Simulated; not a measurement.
Computed results, one entry a study.

```
(YN)2(CdO)2 [001] superlattice, started as rocksalt type: relaxing the cell for 
1.0
     2.43436    2.43436    0.00000
    -2.43436    2.43436    0.00000
     0.00000    0.00000    9.18679
Cd N O Y
2 2 2 2
Direct
  0.00000 0.00000 0.49943
  0.50000 0.50000 0.75057
  0.50000 0.50000 0.00147
  0.00000 0.00000 0.24853
  0.50000 0.50000 0.50727
  0.00000 0.00000 0.74273
  0.00000 0.00000 0.99103
  0.50000 0.50000 0.25897
# method: DFT PBEsol, scalar-relativistic, plane waves, PAW
# program: unnamed code
# settings of one run: cutoff 420 eV, 8×8×4 k-mesh, fixed occupations
# cost: 4 runs, 14 s in all on 8 threads of AMD EPYC 9R45, shared host (the runs of this entry)
# notes: The structure was built from a prototype and need not be the compound’s stable phase. The starting cell was built on a prototype and not taken from a measurement, so the phase need not exist.
# space group after relaxation (within 0.01 Å): P4/nmm
# lattice constant a: 3.443 Å
# lattice constant b: 3.443 Å
# lattice constant c: 9.187 Å
# volume per atom: 13.6 Å³
# gap on the k-mesh: 0.711 eV
```

[Logs are printed without paths, hosts, clocks, repeated set-up lines and the standing remarks that a program may print on its own settings, such as how far it seeks lower states.]

[Hosts, paths, dates, database ids (printed as entryN), source tags and the programs' standing remarks are cut or masked in the printed files.]
